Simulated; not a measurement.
Entries from a set of simulations; values are calculated unless marked as measured.

```
1T-VBrI bilayer (AA) in a perpendicular field
1.0
     3.96000    0.00000    0.00000
    -1.98000    3.42946    0.00000
     0.00000    0.00000   27.57468
I V Br
2 2 2
Direct
  0.66667 0.33333 0.32639
  0.66667 0.33333 0.56268
  0.00000 0.00000 0.38647
  0.00000 0.00000 0.62269
  0.33333 0.66667 0.43721
  0.33333 0.66667 0.67361
# method: plane-wave DFT, r2SCAN-D4, built-in PAW (and 1 further level or step)
# program: unnamed code
# settings of one run: cutoff 500 eV, 12×12×1 k-mesh, smearing width 0.05 eV, collinear spin, 2 layers, stack 1T-VBrI bilayer (AA), PAW set soft 2, starting moments -0.03 2.61 -0.01 -0.03 2.61 -0.01 μB
# cost: 9 runs, 38 min in all on 4 threads of Arm Neoverse V1, shared host (the runs of this entry)
# notes: The run is spin-polarised, with a total moment of 6.00 μB a cell (absolute 6.33). The program’s warnings: stability check not made and xc potential rough in thin density. Semilocal functionals give gaps that are too small, and excitons are not included. Spin-orbit coupling is left out, which matters for the bands of elements this heavy.
# gap without field: 1.88 eV
# ionisation energy, upper face: 5.41 eV
# electron affinity, upper face: 3.53 eV
# step between the vacuum levels: 0.650 eV
# equivalent conductor thickness, atoms held: 9.46 Å
```

[Logs are printed without paths, hosts, clocks, repeated set-up lines and the standing remarks that a program may print on its own settings, such as how far it seeks lower states.]

[Hosts, paths, dates, database ids (printed as entryN), source tags and the programs' standing remarks are cut or masked in the printed files.]

[Maps of the electrostatic potential energy from the program leave out the sawtooth potential of an applied field or a dipole correction, so their vacuum need not be flat; planar profiles and work functions include it.]
